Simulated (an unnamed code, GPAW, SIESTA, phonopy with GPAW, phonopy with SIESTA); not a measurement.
# SnH2 (P-3m1): zone-centre modes from displaced atoms

Aim: the zone-centre modes of SnH2 (P-3m1) from the forces on displaced atoms, in more than one program.

Method: DFT LDA, scalar-relativistic, plane waves, PAW (first level), in the unnamed code.

The structure was built from a prototype and need not be the compound's stable phase.

## Step 1: The structure

Symmetry: P-3m1, No. 164, trigonal system. The conventional cell has a = 3.625 Å, b = 3.625 Å, c = 5.872 Å, α = 90.00°, β = 90.00°, γ = 120.00°. Nearest to Sn lie 6 H at 2.56 Å. H has 3 Sn at 2.56 Å nearest. Farther neighbours are not listed.

## Step 2: A first look

A cheap run with smearing and empty bands tells whether the crystal has a gap, which sets the smearing width and the k meshes later on.

File input.yaml:

```yaml
crystal:
  lattice:
    - [3.625, 0.0, 0.0]
    - [-1.8125, 3.13934, 0.0]
    - [0.0, 0.0, 5.8725]
  atoms:
    - { symbol: Sn, position: [0.0, 0.0, 0.0] }
    - { symbol: H, position: [0.333333, 0.666667, 0.25] }
    - { symbol: H, position: [0.666667, 0.333333, 0.75] }
kpoints:
  mp_grid: { grid: [6, 6, 4] }
hamiltonian:
  xc: lda
scf:
  occupations: { method: gaussian, width: 0.1 }
output:
  forces: true
  stress: true
  eigenvalues: true
```

Launch:

```
$ dft run input.yaml --threads 2 --pin off --max-ram 5120MiB --backend cpu --events-out ev --progress --plain --runs-dir out
```

Numbers of over 12 decimals in the logs are rounded to 6 here.

The program printed:

```text
Warning: the atoms were moved onto the symmetric positions of the space group found under crystal.symmetry.tolerance 1.0e-5 (fractional; no operation is sought that the atoms, as they stand in a round, miss by more than twice it, and no atom is moved by as much as it), and the run uses the moved positions. Before a round's move an operation carried an atom to 3.63e-6 Å from where it should land, the largest such dist [...]
Engine: dft, aarch64-unknown-linux-gnu
Pseudopotentials: kind: paw
Pseudopotential: Sn, paw, valence charge 14, recommended cutoff 420 eV (normal), Sn.paw
Pseudopotential: H, paw, valence charge 1, recommended cutoff 420 eV (normal), H.paw
Functional definition: SPW92
  exchange = slater_x
  correlation = pw_c
Crystal: 3 atoms, lattice volume = 66.830 Å³
Basis set: ecut = 420 eV, 1303 PW (Γ)
Bands: 12, of which v1, the nominal top of the filled ones, is band 8 counted from 1 (7 counted from 0)
[...]
E_core_change = 0.424898  (= ΣΔE_core)
  E_smearing   = -0.010761  (= −TS)
  E_closure    = 0.000000  (closes the sum)
  Σ components = -5907.984512   (vs F -5907.984512, Δ=0.00e0)
--- Forces (eV/Å), atoms counted from 1 ---
  atom   1  Sn    -0.00000000     0.00000000     0.00000000
  atom   2  H      0.00000000    -0.00000000    -1.02640899
  atom   3  H     -0.00000000     0.00000000     1.02640899
  max |Σ_I F_I| component: 2.22e-16 eV/Å
--- Stress (GPa, compression-positive) ---
       -5.571565       0.000000      -0.000000
       -0.000000      -5.571565       0.000000
       -0.000000       0.000000      -8.619038
  P = ⅓ Tr σ = -6.5874 GPa (-65.874 kbar)
--- Band table (eV; the first three rows and the last of 24) ---
  k-point 0: bands = [... 4 lower, -19.4312, -7.0732, -1.5917, 2.0466, 7.1795, 7.1795, 7.3967, 8.1411]
  k-point 1: bands = [... 4 lower, -19.4312, -7.0417, -1.9063, 2.7376, 7.1930, 7.1930, 7.3208, 8.0391]
  k-point 2: bands = [... 4 lower, -19.4312, -7.0091, -2.1671, 3.5028, 7.1024, 7.2066, 7.2066, 7.9112]
  k-point 23: bands = [... 4 lower, -19.4367, -3.4589, -1.0902, -1.0902, 3.2868, 3.3632, 3.3632, 10.7352]
[key lines of the parts left out:]
SCF converged after 7 iterations
Free energy (F): -5907.984512 eV
Fermi energy:    2.439085 eV
```

Wall time 0.74 s (2 threads of Arm Neoverse V1, shared host); peak memory 0.31 GiB.

Numbers from this step:

```yaml
pressure: -6.587 GPa
volume_per_atom: 22.28 Å³
gap_on_the_k_mesh: 0 eV
```

No gap opens on this mesh, so smearing is kept; the start stands at -6.6 GPa.

## Step 3: Rough relaxation

The start is far from rest, so a first relaxation with loose thresholds takes it most of the way.

input.yaml: that of step 2 with these lines changed.

```diff
@@ -19 +19,6 @@
   eigenvalues: true
+relax:
+  adjacent_minimum: "off"
+  f_tol: 0.05
+  max_steps: 80
+  cell: { stress_tol: 0.5 }
```

The program printed:

```text
[...]
Crystal: 3 atoms, lattice volume = 66.830 Å³
Basis set: ecut = 420 eV, 1303 PW (Γ)
Bands: 12, of which v1, the nominal top of the filled ones, is band 8 counted from 1 (7 counted from 0)
Symmetry: 12 space group operations
[...]
k-points: 24 of 144
[...]
SCF iter   1: F=—  HF=-5908.036821 eV  |F-HF|=—  |Δ(HF+E_count)|=         —  Δρ=1.51e-2  dr2=1.96e-1  ethr=1.77e-3  ⟨swp⟩=5.8  Hψ=1804  notcnv=0
[...]
SCF iter   7: F=-5907.984512 eV  HF=-5907.984512 eV  |F-HF|=2.90e-9  |Δ(HF+E_count)|=   2.72e-8  Δρ=1.96e-6  dr2=8.21e-9  ethr=6.25e-10  ⟨swp⟩=6.5  Hψ=1401  notcnv=0
SCF 1 converged in 7 iterations: F = -5907.984512 eV  dr2 = 8.21e-9
[...]
0.000000      -0.000000      -0.151587
  P = ⅓ Tr σ = -0.1645 GPa (-1.645 kbar)
--- Band table (eV; the first three rows and the last of 24) ---
  k-point 0: bands = [... 4 lower, -12.9495, -3.3941, 7.8202, 11.5280, 11.8569, 11.8569, 14.8914, 16.3671]
  k-point 1: bands = [... 4 lower, -13.0053, -2.4640, 5.7244, 11.2896, 12.6521, 12.8465, 12.8465, 17.1880]
  k-point 2: bands = [... 4 lower, -12.9358, -0.6552, 2.5143, 11.2612, 13.5637, 14.3309, 14.3309, 18.1776]
  k-point 23: bands = [... 4 lower, -12.8622, 4.1965, 4.2776, 4.2776, 6.4674, 10.3569, 10.3569, 19.6649]
--- Relaxed structure (14 steps of the walk, 13 accepted, 1 SCFs on fresh bases) ---
  F+E_penalty+E_count = -5909.52366118 eV   max|allowed force component| = 1.419e-2 eV/Å   (the final SCF, on the basis selected at the relaxed cell)
  cell:  # Å, volume = 34.7652 Å³
    - [3.618076, 0, 0]
    - [-1.809038, 3.133346, -5.57323106427297e-17]
    - [0, -1.0425372383082637e-16, 3.066613]
  atoms:
    - { symbol: Sn, position: [0, 0, 0] }
    - { symbol: H, position: [0.333333, 0.666667, 0.205520] }
    - { symbol: H, position: [0.666667, 0.333333, 0.794480] }
[key lines of the parts left out:]
SCF converged after 4 iterations
Free energy (F): -5909.523661 eV
Fermi energy:    8.524981 eV
```

Run time: 10 s. Hardware: 2 threads; peak memory 0.33 GiB; 20 s of CPU time.

The steps of the relaxation:

```tsv
step	energy less that of the first step (eV)	largest force component (eV/Å)	pressure (GPa)	volume (Å³)
1	0.0000	1.0264	-6.59	66.83
2	-0.5889	0.9432	-5.78	61.77
3	-0.9931	0.4091	-2.47	56.74
4	-1.0824	0.0980	-0.28	53.36
5	-1.1248	0.1172	-0.25	50.31
6	-1.1792	0.1086	-0.73	47.68
7	-1.2430	0.1009	-1.11	44.98
8	-1.3183	0.0942	-1.12	42.12
9	-1.3914	0.0302	-0.73	39.25
10	-1.4593	0.0403	-0.23	36.81
11	-1.5242	0.0402	1.45	34.45
12	-1.5089	0.1011	1.70	33.26
13	-1.5396	0.0169	-1.01	35.36
14	-1.5422	0.0146	-0.15	34.77
15*	-1.5391	0.0142	-0.16	34.77
```

Relaxation steps marked * repeat the geometry before them on a plane-wave basis chosen anew for their cell, so energy and pressure can jump there. Relaxation step 12 was tried and not accepted.

Forces are held to the 12 operations that the run works with; a distortion that breaks them can't arise in this run.

```tsv
cell as run	before	after	change
a (Å)	3.625	3.618	-0.2 %
b (Å)	3.625	3.618	-0.2 %
c (Å)	5.872	3.067	-47.8 %
volume (Å³/atom)	22.28	11.59	-48.0 %
```

The atoms that moved most (Å, as changes of fractional coordinates times the final cell):

```tsv
atom	dx	dy	dz	length
H3	0.000	0.000	0.136	0.136
H2	0.000	0.000	-0.136	0.136
```

The relaxed structure:

```xyz
3
Lattice="3.6181 0.0000 0.0000 -1.8090 3.1333 0.0000 0.0000 0.0000 3.0666" Properties=species:S:1:pos:R:3 pbc="T T T"
Sn    0.0000    0.0000    0.0000
H     0.0000    2.0889    0.6303
H     1.8090    1.0444    2.4364
```

Numbers from this step:

- pressure: -0.1645 GPa
- volume per atom: 11.59 Å³

## Step 4: Relaxing the cell and atoms

Harmonic phonons need atoms free of forces, and the cell at zero pressure is wanted, so the reference level first brings cell and atoms to rest.

input.yaml, the sections that differ from step 3:

```yaml
crystal:
  lattice:
    - [3.6180759108, 0.0, 0.0]
    - [-1.8090379554, 3.1333456515, 0.0]
    - [0.0, 0.0, 3.0666128839]
  atoms:
    - { symbol: Sn, position: [0.0, 0.0, 0.0] }
    - { symbol: H, position: [0.3333333333, 0.6666666667, 0.2055204542] }
    - { symbol: H, position: [0.6666666667, 0.3333333333, 0.7944795458] }
kpoints:
  mp_grid: { grid: [12, 12, 12] }
relax:
  adjacent_minimum: "off"
  f_tol: 0.005
  max_steps: 80
  cell: { stress_tol: 0.05 }
# hamiltonian, scf, output: as in step 3
```

The program printed:

```text
[...]
Crystal: 3 atoms, lattice volume = 34.765 Å³
Basis set: ecut = 420 eV, 659 PW (Γ)
Bands: 12, of which v1, the nominal top of the filled ones, is band 8 counted from 1 (7 counted from 0)
Symmetry: 12 space group operations
[...]
k-points: 193 of 1728
[...]
SCF iter   1: F=—  HF=-5909.541090 eV  |F-HF|=—  |Δ(HF+E_count)|=         —  Δρ=1.17e-2  dr2=3.69e-2  ethr=1.77e-3  ⟨swp⟩=5.1  Hψ=13101  notcnv=0
[...]
SCF iter   6: F=-5909.525604 eV  HF=-5909.525604 eV  |F-HF|=2.22e-8  |Δ(HF+E_count)|=   2.30e-7  Δρ=8.49e-6  dr2=1.82e-8  ethr=6.25e-10  ⟨swp⟩=4.2  Hψ=9662  notcnv=0
SCF 1 converged in 6 iterations: F = -5909.525604 eV  dr2 = 1.82e-8
[...]
relax step   1: F+E_penalty+E_count = -5909.52560357 eV  Δ(F+E_penalty+E_count) = +0.000e0 eV  max|allowed force component| = 3.761e-2 eV/Å  Δτ_max = 0.0000 Å  P = -0.851 GPa  Ω = 34.765 Å³  (6 SCF iters, dr2 threshold 1.00e-7 eV, accepted)
[...]
relax step   2: F+E_penalty+E_count = -5909.52326809 eV  Δ(F+E_penalty+E_count) = +2.335e-3 eV  max|allowed force component| = 1.183e-1 eV/Å  Δτ_max = 0.1013 Å  P = +1.447 GPa  Ω = 33.409 Å³  energy of the carried Pulay correction = +1.197e-3 eV  (5 SCF iters, dr2 threshold 3.00e-7 eV, rejected (line search))
[...]
relax step   4: F+E_penalty+E_count = -5909.53433778 eV  Δ(F+E_penalty+E_count) = -6.434e-4 eV  max|allowed force component| = 4.769e-3 eV/Å  Δτ_max = 0.0167 Å  P = +0.049 GPa  Ω = 34.483 Å³  energy of the carried Pulay correction = +2.450e-4 eV  (4 SCF iters, dr2 threshold 3.00e-7 eV, accepted)
[...]
relax step   6: F+E_penalty+E_count = -5909.53421882 eV  Δ(F+E_penalty+E_count) = +2.514e-4 eV  max|allowed force component| = 1.040e-4 eV/Å  Δτ_max = 0.0000 Å  P = -0.001 GPa  Ω = 34.478 Å³  stress off target by 4.26e-3 GPa  SCF on the basis re-selected at this cell (its energy is not comparable with the rows above)  (4 SCF iters)
[...]
SCF converged after 4 iterations
Free energy (F): -5909.534219 eV
[...]
Internal energy: -5909.532097 eV  (E = F + TS)
E sigma→0 (E₀):  -5909.533158 eV
Entropy (-TS):   -0.002122 eV (-0.707 meV/atom)
Fermi energy:    8.455260 eV
[...]
--- Forces (eV/Å), atoms counted from 1 ---
  atom   1  Sn     0.00000000    -0.00000000     0.00000000
  atom   2  H      0.00000000    -0.00000000    -0.00010401
  atom   3  H     -0.00000000     0.00000000     0.00010401
  max |Σ_I F_I| component: 2.89e-19 eV/Å
--- Stress (GPa, compression-positive) ---
       -0.000104       0.000000       0.000000
        0.000000      -0.000104      -0.000000
        0.000000      -0.000000      -0.004261
  P = ⅓ Tr σ = -0.0015 GPa (-0.015 kbar)
--- Band table (eV; the first three rows and the last of 193) ---
  k-point 0: bands = [... 4 lower, -12.8089, -3.3624, 7.6857, 12.1011, 12.3527, 12.3527, 14.7580, 16.3152]
  k-point 1: bands = [... 4 lower, -12.8151, -3.2623, 7.4336, 12.1170, 12.4627, 12.4627, 13.6463, 16.8465]
  k-point 2: bands = [... 4 lower, -12.8319, -2.9641, 6.6512, 12.0193, 12.7823, 12.7823, 12.8455, 17.1077]
  k-point 192: bands = [... 4 lower, -12.7302, 4.2416, 4.2463, 4.2463, 6.7724, 10.2504, 10.2504, 20.2088]
--- Relaxed structure (5 steps of the walk, 4 accepted, 1 SCFs on fresh bases) ---
[...]
cell:  # Å, volume = 34.4784 Å³
    - [3.567522, 0, 0]
    - [-1.783761, 3.089564, 0]
    - [0, 0, 3.128116]
  atoms:
    - { symbol: Sn, position: [0, 0, 0.0] }
    - { symbol: H, position: [0.333333, 0.666667, 0.218234] }
    - { symbol: H, position: [0.666667, 0.333333, 0.781766] }
```

Run time: 16 s. Hardware: 2 threads; peak memory 0.39 GiB.

Relaxation path:

```tsv
step	energy less that of the first step (eV)	largest force component (eV/Å)	pressure (GPa)	volume (Å³)
1	0.0000	0.0376	-0.85	34.77
2	0.0023	0.1183	1.45	33.41
3	-0.0081	0.0200	-0.03	34.44
4	-0.0087	0.0048	0.05	34.48
5	-0.0089	0.0003	0.00	34.48
6*	-0.0086	0.0001	0.00	34.48
```

Relaxation steps marked * repeat the geometry before them on a plane-wave basis chosen anew for their cell, so energy and pressure can jump there. Relaxation step 2 was tried and not accepted.

The run keeps the 12 symmetry operations that it works with, so distortions that break them were not tested.

```tsv
conventional cell, symmetrised	before	after	change
a (Å)	3.618	3.568	-1.4 %
b (Å)	3.618	3.568	-1.4 %
c (Å)	3.067	3.128	+2.0 %
volume (Å³/atom)	11.59	11.49	-0.8 %
```

The atoms that moved most (Å, as changes of fractional coordinates times the final cell):

```tsv
atom	dx	dy	dz	length
H3	0.000	0.000	-0.040	0.040
H2	0.000	0.000	0.040	0.040
```

Final coordinates:

```cif
data_structure
_symmetry_space_group_name_H-M 'P 1'
_symmetry_Int_Tables_number 1
_cell_length_a 3.5675
_cell_length_b 3.5675
_cell_length_c 3.1281
_cell_angle_alpha 90.000
_cell_angle_beta 90.000
_cell_angle_gamma 120.000
_cell_volume 34.48
loop_
_atom_site_label
_atom_site_type_symbol
_atom_site_fract_x
_atom_site_fract_y
_atom_site_fract_z
_atom_site_occupancy
Sn1 Sn 0.00000 0.00000 0.00000 1
H2 H 0.33333 0.66667 0.21823 1
H3 H 0.66667 0.33333 0.78177 1
```

Worked out from the results:

* pressure: -0.001490 GPa
* volume per atom: 11.49 Å³

## Step 5: Tight relaxation

Linear response wants forces and stress near zero, so the relaxation is tightened. Mesh or smearing change with it, which can move the cell a little.

File input.yaml:

```yaml
crystal:
  lattice:
    - [3.5675217071, 0.0, 0.0]
    - [-1.7837608536, 3.0895644269, 0.0]
    - [0.0, 0.0, 3.1281164126]
  atoms:
    - { symbol: Sn, position: [0.0, 0.0, 0.0] }
    - { symbol: H, position: [0.3333333333, 0.6666666667, 0.2182342511] }
    - { symbol: H, position: [0.6666666667, 0.3333333333, 0.7817657489] }
kpoints:
  mp_grid: { grid: [12, 12, 12] }
hamiltonian:
  xc: lda
scf:
  occupations: { method: methfessel_paxton, width: 0.15 }
output:
  forces: true
  stress: true
  eigenvalues: true
  write_density: true
  write_potential: true
  elf: true
  volumetric_format: npy
relax:
  adjacent_minimum: "off"
  f_tol: 0.001
  max_steps: 60
  cell: { stress_tol: 0.01 }
```

The program printed:

```text
[...]
Crystal: 3 atoms, lattice volume = 34.478 Å³
Basis set: ecut = 420 eV, 653 PW (Γ)
Bands: 12, of which v1, the nominal top of the filled ones, is band 8 counted from 1 (7 counted from 0)
Symmetry: 12 space group operations
[...]
k-points: 193 of 1728
[...]
SCF iter   1: F=—  HF=-5909.549286 eV  |F-HF|=—  |Δ(HF+E_count)|=         —  Δρ=1.19e-2  dr2=3.78e-2  ethr=1.77e-3  ⟨swp⟩=5.0  Hψ=12972  notcnv=0
[...]
SCF iter   6: F=-5909.533122 eV  HF=-5909.533122 eV  |F-HF|=2.69e-10  |Δ(HF+E_count)|=   7.24e-8  S|Δr|=    0.00e0  Δρ=1.72e-6  dr2=6.84e-10  ethr=6.25e-10  ⟨swp⟩=8.3  Hψ=13943  notcnv=0
SCF 1 converged in 6 iterations: F = -5909.533122 eV  dr2 = 6.84e-10
[...]
relax step   1: F+E_penalty+E_count = -5909.53312226 eV  Δ(F+E_penalty+E_count) = +0.000e0 eV  max|allowed force component| = 1.282e-3 eV/Å  Δτ_max = 0.0000 Å  P = -0.010 GPa  Ω = 34.478 Å³  (6 SCF iters, dr2 threshold 1.00e-7 eV, accepted)
[...]
relax step   2: F+E_penalty+E_count = -5909.53311632 eV  Δ(F+E_penalty+E_count) = +5.938e-6 eV  max|allowed force component| = 3.558e-3 eV/Å  Δτ_max = 0.0019 Å  P = +0.015 GPa  Ω = 34.480 Å³  energy of the carried Pulay correction = -1.484e-6 eV  (4 SCF iters, dr2 threshold 6.88e-10 eV, rejected (line search))
[...]
relax step   5: F+E_penalty+E_count = -5909.53312468 eV  Δ(F+E_penalty+E_count) = -1.799e-6 eV  max|allowed force component| = 6.258e-5 eV/Å  Δτ_max = 0.0000 Å  P = +0.001 GPa  Ω = 34.475 Å³  energy of the carried Pulay correction = +1.536e-6 eV  (3 SCF iters, dr2 threshold 3.28e-10 eV, accepted)
[...]
relax step   6: F+E_penalty+E_count = -5909.53312406 eV  Δ(F+E_penalty+E_count) = +6.136e-7 eV  max|allowed force component| = 6.144e-5 eV/Å  Δτ_max = 0.0000 Å  P = +0.001 GPa  Ω = 34.475 Å³  stress off target by 2.02e-3 GPa  SCF on the basis re-selected at this cell (its energy is not comparable with the rows above)  (5 SCF iters)
[...]
SCF converged after 5 iterations
Stability not checked: this state was not tested for a lower state beside it, because cold or Methfessel-Paxton smearing, or corrected tetrahedra, fill the levels in a way that the test cannot read (fill_not_monotonic; see scf.lower_state_search)
Free energy (F): -5909.533124 eV
[...]
Internal energy: -5909.533314 eV  (E = F + TS)
E sigma→0 (E₀):  -5909.533172 eV
Entropy (-TS):   0.000190 eV (0.063 meV/atom)
Fermi energy:    8.459898 eV
[...]
--- Forces (eV/Å), atoms counted from 1 ---
  atom   1  Sn     0.00000000     0.00000000     0.00000000
  atom   2  H     -0.00000000    -0.00000000    -0.00006144
  atom   3  H      0.00000000     0.00000000     0.00006144
  max |Σ_I F_I| component: 8.67e-19 eV/Å
--- Stress (GPa, compression-positive) ---
        0.001916      -0.000000       0.000000
       -0.000000       0.001916       0.000000
        0.000000       0.000000      -0.002025
  P = ⅓ Tr σ = 0.0006 GPa (0.006 kbar)
--- Band table (eV; the first three rows and the last of 193) ---
  k-point 0: bands = [... 4 lower, -12.8080, -3.3622, 7.6876, 12.1019, 12.3534, 12.3534, 14.7596, 16.3194]
  k-point 1: bands = [... 4 lower, -12.8141, -3.2621, 7.4356, 12.1175, 12.4634, 12.4634, 13.6484, 16.8474]
  k-point 2: bands = [... 4 lower, -12.8309, -2.9639, 6.6535, 12.0185, 12.7831, 12.7831, 12.8483, 17.1086]
  k-point 192: bands = [... 4 lower, -12.7292, 4.2431, 4.2466, 4.2466, 6.7730, 10.2535, 10.2535, 20.2087]
--- Relaxed structure (4 steps of the walk, 3 accepted, 2 SCFs on fresh bases) ---
[...]
cell:  # Å, volume = 34.4750 Å³
    - [3.567498, 2.8867376869905477e-11, 0]
    - [-1.783749, 3.089544, 0]
    - [0, 0, 3.127851]
  atoms:
    - { symbol: Sn, position: [0, 0, 0] }
    - { symbol: H, position: [0.333333, 0.666667, 0.218078] }
    - { symbol: H, position: [0.666667, 0.333333, 0.781922] }
```

Wall time 16 s (2 threads); peak memory 0.4 GiB.

Little changed from the start: no atom moved by 0.005 Å and no cell edge by 0.1 %.

Worked out from the results:

```
pressure : 6.03e-4 GPa
```

The pressure is down to 6.0e-4 GPa, small enough for phonons.

(Continued in part 2 of 3.)

[Host names and launcher messages were left out of these logs when they were recorded.]

[Logs are printed without paths, hosts, clocks, repeated set-up lines and the standing remarks that a program may print on its own settings, such as how far it seeks lower states.]

[Hosts, paths, dates, database ids (printed as entryN), source tags and the programs' standing remarks are cut or masked in the printed files.]
